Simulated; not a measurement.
## Al(111) with 4 layers of random Al-Mo, 2x2: scattering by chemical disorder

Wanted: resistance against the alloy's length, first Al(111) with 4 layers of random Al-Mo, 2x2.

Main program and level: unnamed code; plane-wave DFT, PBE, PAW files; ballistic transport by layer matching (Landauer), zero bias; PAW set soft_1.

This is a report of a sequence of runs, with most program output left out.

## Step 1: The structure

The cell holds 40 atoms: 28 Al and 12 Mo. Its edges and angles: a = 5.725 Å, b = 5.725 Å, c = 23.429 Å, α = 93.5°, β = 86.5°, γ = 120.0°. It derives from Al. Regions: lead, 24 atoms (24 Al); scattering region, 16 atoms (12 Mo and 4 Al). The structure is stacked along c, and the current runs across the ab planes.

## Step 2: With 4 alloy layers

In 4 layers a share of 0.75 of the sites is given to Mo at random. The layers about the cell's end stay perfect and serve as the lead. Disorder leaves little or no symmetry, which makes such runs dear. Energies from -0.05 to 0.05 eV in steps of 0.05 eV are too few for the program's thermal sum, so it prints no conductance; for a metal the transmission near the Fermi level serves, at a fraction of the cost.

input.yaml

```yaml
crystal:
  lattice:
    - [5.7246940741, 0.0, 0.0]
    - [-2.862347037, 4.957730497, 0.0]
    - [1.4311735185, -0.8262884162, 23.3709656917]
  atoms:
    - { symbol: Al, position: [0.9916666667, 0.0083333333, 0.05] }
    - { symbol: Al, position: [0.9916666667, 0.5083333333, 0.05] }
    - { symbol: Al, position: [0.4916666667, 0.0083333333, 0.05] }
    - { symbol: Al, position: [0.4916666667, 0.5083333333, 0.05] }
    - { symbol: Al, position: [0.1416666667, 0.3583333333, 0.15] }
    - { symbol: Al, position: [0.1416666667, 0.8583333333, 0.15] }
    - { symbol: Al, position: [0.6416666667, 0.3583333333, 0.15] }
    - { symbol: Al, position: [0.6416666667, 0.8583333333, 0.15] }
[... 28 atom lines left out ...]
    - { symbol: Al, position: [0.8416666667, 0.1583333333, 0.95] }
    - { symbol: Al, position: [0.8416666667, 0.6583333333, 0.95] }
    - { symbol: Al, position: [0.3416666667, 0.1583333333, 0.95] }
    - { symbol: Al, position: [0.3416666667, 0.6583333333, 0.95] }
kpoints:
  mp_grid: { grid: [5, 5, 1] }
hamiltonian:
  xc: pbe
  pseudopotentials: { kind: paw, paw: { folder: soft_1 } }
scf:
  occupations: { method: fermi_dirac, width: 0.1 }
output:
  transmission:
    leads: [[0, 4]]
    kmesh: [10, 10]
    e_range: [-0.05, 0.05]
    de: 0.05
  write_potential: true
  write_density: true
  volumetric_format: npy
```

Started as:

```console
$ dft run input.yaml --threads 4 --pin off --max-ram 15360MiB --backend cpu --events-out ev --progress --plain --runs-dir out
```

It took 5.5 min on 4 threads of Arm Neoverse V2, shared host; peak memory 2.5 GiB.

This step gave:

* free energy: -74521.9745 eV
* energy at zero smearing: -74521.5569 eV
* Fermi energy: 11.32 eV
* cell area: 28.38 Å²
* transmission per spin nearest the Fermi level: 1.483
* open channels per spin nearest the Fermi level: 5.59
* step of the lead's potential: 37.9 meV

Per spin. The transmission, zone mean by energy, zero at the Fermi level:

| energy (eV) | transmission, zone mean |
| --- | --- |
| -0.0500 | 1.46 |
| 0.0000 | 1.48 |
| 0.0500 | 1.53 |

Per spin. Open channels, zone mean, lead against energy, zero at the Fermi level:

| energy (eV) | open channels, zone mean, lead |
| --- | --- |
| -0.0500 | 5.41 |
| 0.0000 | 5.59 |
| 0.0500 | 5.59 |

Transmission over k1 and k2. At 0.0000 eV from the Fermi level.

Ten even steps from '_' (0.67) to '@' (2.39):
```
--==++++++====..==--
__++..++##==++==--==
--++++**++**%%::==..
::++##++**##**%%++==
..====**##@@##**====
::==++%%**##**++##++
--..==::%%**++**++++
__==--==++==##++..++
----==..====++++++==
__--__--::..::--__--
```
Columns: k1 (b1) from -0.5 to 0.4; rows upwards: k2 (b2) from -0.5 to 0.4.

Open channels over k1 and k2. At 0.0000 eV from the Fermi level.

Ten even steps from '0' (3.00) to '9' (8.00):
```
4669664020
2648846222
2988888920
4688668864
2648686846
4468866886
2029888889
2222648846
4020466966
2422424224
```
Columns: k1 (b1) from -0.5 to 0.4; rows upwards: k2 (b2) from -0.5 to 0.4.

Over the solved energies the transmission per spin lies between 1.46 and 1.53, out of 5.53 channels of the lead on average (up to 5.59). The log calls the step of a lead's potential too much.

## Step 3: With 8 alloy layers

In 8 layers a share of 0.75 of the sites is given to Mo at random. A fresh draw is used; the growth of the resistance with length is what counts.

System of this step: Al(111) with 8 layers of random Al-Mo, 2x2. The cell holds 56 atoms: 32 Al and 24 Mo. Cell: a = 5.725 Å, b = 5.725 Å, c = 32.761 Å, α = 87.5°, β = 92.5°, γ = 120.0°. It derives from Al. Regions: lead, 24 atoms (24 Al); scattering region, 32 atoms (8 Al and 24 Mo). The structure is stacked along c, and the current runs across the ab planes.

input.yaml

```yaml
crystal:
  lattice:
    - [5.7246940741, 0.0, 0.0]
    - [-2.862347037, 4.957730497, 0.0]
    - [-1.4311735185, 0.8262884162, 32.7193519684]
  atoms:
    - { symbol: Al, position: [0.005952381, 0.994047619, 0.0357142857] }
    - { symbol: Al, position: [0.005952381, 0.494047619, 0.0357142857] }
    - { symbol: Al, position: [0.505952381, 0.994047619, 0.0357142857] }
    - { symbol: Al, position: [0.505952381, 0.494047619, 0.0357142857] }
    - { symbol: Al, position: [0.1845238095, 0.3154761905, 0.1071428571] }
    - { symbol: Al, position: [0.1845238095, 0.8154761905, 0.1071428571] }
    - { symbol: Al, position: [0.6845238095, 0.3154761905, 0.1071428571] }
    - { symbol: Al, position: [0.6845238095, 0.8154761905, 0.1071428571] }
[... 44 atom lines left out ...]
    - { symbol: Al, position: [0.3273809524, 0.1726190476, 0.9642857143] }
    - { symbol: Al, position: [0.3273809524, 0.6726190476, 0.9642857143] }
    - { symbol: Al, position: [0.8273809524, 0.1726190476, 0.9642857143] }
    - { symbol: Al, position: [0.8273809524, 0.6726190476, 0.9642857143] }
kpoints:
  mp_grid: { grid: [5, 5, 1] }
hamiltonian:
  xc: pbe
  pseudopotentials: { kind: paw, paw: { folder: soft_1 } }
scf:
  occupations: { method: fermi_dirac, width: 0.1 }
output:
  transmission:
    leads: [[0, 4]]
    kmesh: [10, 10]
    e_range: [-0.05, 0.05]
    de: 0.05
  write_potential: true
  write_density: true
  volumetric_format: npy
```

The job ended after 10 min (4 threads; peak memory 5.6 GiB).

Numbers from this step:

- free energy: -136141.7591 eV
- energy at zero smearing: -136141.0708 eV
- Fermi energy: 12.79 eV
- transmission per spin nearest the Fermi level: 1.310
- step of the lead's potential: 29.1 meV

Per spin. Transmission, zone mean against energy, zero at the Fermi level:

```
energy (eV)  transmission, zone mean
    -0.0500                     1.33
     0.0000                     1.31
     0.0500                     1.29
```

Over the solved energies the transmission per spin lies between 1.29 and 1.33, out of 5.45 channels of the lead on average (up to 5.59). The log calls the step of a lead's potential too much.

## Step 4: With 12 alloy layers

In 12 layers a share of 0.75 of the sites is given to Mo at random. A fresh draw is used; the growth of the resistance with length is what counts.

System of this step: Al(111) with 12 layers of random Al-Mo, 2x2. The cell holds 72 atoms: 36 Al and 36 Mo. Cell: a = 5.725 Å, b = 5.725 Å, c = 42.068 Å, α = 90.0°, β = 90.0°, γ = 120.0°. It derives from Al. Regions: lead, 24 atoms (24 Al); scattering region, 48 atoms (36 Mo and 12 Al). The structure is stacked along c, and the current runs across the ab planes.

input.yaml

```yaml
crystal:
  lattice:
    - [5.7246940741, 0.0, 0.0]
    - [-2.862347037, 4.957730497, 0.0]
    - [0.0, 0.0, 42.0677382451]
  atoms:
    - { symbol: Al, position: [0.0, 0.0, 0.0277777778] }
    - { symbol: Al, position: [0.0, 0.5, 0.0277777778] }
    - { symbol: Al, position: [0.5, 0.0, 0.0277777778] }
    - { symbol: Al, position: [0.5, 0.5, 0.0277777778] }
    - { symbol: Al, position: [0.1666666667, 0.3333333333, 0.0833333333] }
    - { symbol: Al, position: [0.1666666667, 0.8333333333, 0.0833333333] }
    - { symbol: Al, position: [0.6666666667, 0.3333333333, 0.0833333333] }
    - { symbol: Al, position: [0.6666666667, 0.8333333333, 0.0833333333] }
[... 60 atom lines left out ...]
    - { symbol: Al, position: [0.3333333333, 0.1666666667, 0.9722222222] }
    - { symbol: Al, position: [0.3333333333, 0.6666666667, 0.9722222222] }
    - { symbol: Al, position: [0.8333333333, 0.1666666667, 0.9722222222] }
    - { symbol: Al, position: [0.8333333333, 0.6666666667, 0.9722222222] }
kpoints:
  mp_grid: { grid: [5, 5, 1] }
hamiltonian:
  xc: pbe
  pseudopotentials: { kind: paw, paw: { folder: soft_1 } }
scf:
  occupations: { method: fermi_dirac, width: 0.1 }
output:
  transmission:
    leads: [[0, 4]]
    kmesh: [10, 10]
    e_range: [-0.05, 0.05]
    de: 0.05
  write_potential: true
  write_density: true
  volumetric_format: npy
```

It took 16 min on 4 threads; peak memory 9.3 GiB; 59 min of CPU time.

This step gave:

```yaml
free_energy: -197761.4734 eV
energy_at_zero_smearing: -197760.5097 eV
fermi_energy: 13.58 eV
transmission_per_spin_nearest_the_fermi_level: 0.8870
step_of_the_lead_s_potential: 34.7 meV
```

Per spin. The transmission, zone mean by energy, zero at the Fermi level:

```
energy (eV)  transmission, zone mean
    -0.0500                    0.946
     0.0000                    0.887
     0.0500                    0.887
```

Over the solved energies the transmission per spin lies between 0.887 and 0.946, out of 5.49 channels of the lead on average (up to 5.59). The log calls the step of a lead's potential too much.

## Step 5: Resistance against length

This step: plane-wave DFT, PBE, PAW files; ballistic transport by layer matching (Landauer), zero bias; residual resistivity from the slope of the area resistance, atoms on the host's lattice; PAW set soft_1.

This step gave:

- resistivity: 84.31 µΩ cm
- intercept: 0.8537 fΩ m²
- scatter about the fit: 0.2177 fΩ m²

Resistance, by row:

| run | length (Å) | T | channels N | RA (fΩ m²) |
| --- | --- | --- | --- | --- |
| n4 | 9.348 | 1.49 | 5.53 | 1.796 |
| n8 | 18.7 | 1.311 | 5.45 | 2.122 |
| n12 | 28.05 | 0.9068 | 5.49 | 3.372 |

Area resistance against length of the alloy:

| length of the alloy (Å) | area resistance (fΩ m²) |
| --- | --- |
| 9.35 | 1.80 |
| 18.70 | 2.12 |
| 28.05 | 3.37 |

The area resistance goes from 1.8 to 3.4 fΩ m² between 9.3 and 28.0 Å, a slope of 84 µΩ cm.

By hand from the end points: (3.372 − 1.796) fΩ m² / (28.05 − 9.35) Å = 84 µΩ cm, since 1 fΩ m² per Å is 1000 µΩ cm.

## Step 6: What came out

```json
{
  "resistivity from the slope": "84.3 µΩ cm",
  "area resistance over 9.35 Å": "1.80 fΩ m²",
  "area resistance over 18.7 Å": "2.12 fΩ m²",
  "area resistance over 28.0 Å": "3.37 fΩ m²"
}
```

The slope gives 84 µΩ cm. The points scatter by 0.22 fΩ m² about the line, with one random draw a length in a 2x2 cell, so the slope is a rough value. The lead's own channel count moves between the runs (5.53, 5.45 and 5.49), which shifts RA and the slope too. Read with a model of isotropic scattering on a spherical Fermi surface and the lead's 1.5×10¹⁵ S/m², this slope means a mean free path near 5.9 Å (a rough figure, since the alloy's own channel count differs); over these lengths the model's slope is within 3 % of its bulk resistivity, though a free path of a few ångströms strains the picture. The atoms sit on the host's lattice, so scattering by size misfit is left out. With 75 % of Mo, whose own structure is another, this is a hypothetical phase. A lead's potential steps by up to 38 meV from period to period, which the log calls too much, so longer leads could move the result.

[Logs are printed without paths, hosts, clocks, repeated set-up lines and the standing remarks that a program may print on its own settings, such as how far it seeks lower states.]

[Hosts, paths, dates, database ids (printed as entryN), source tags and the programs' standing remarks are cut or masked in the printed files.]
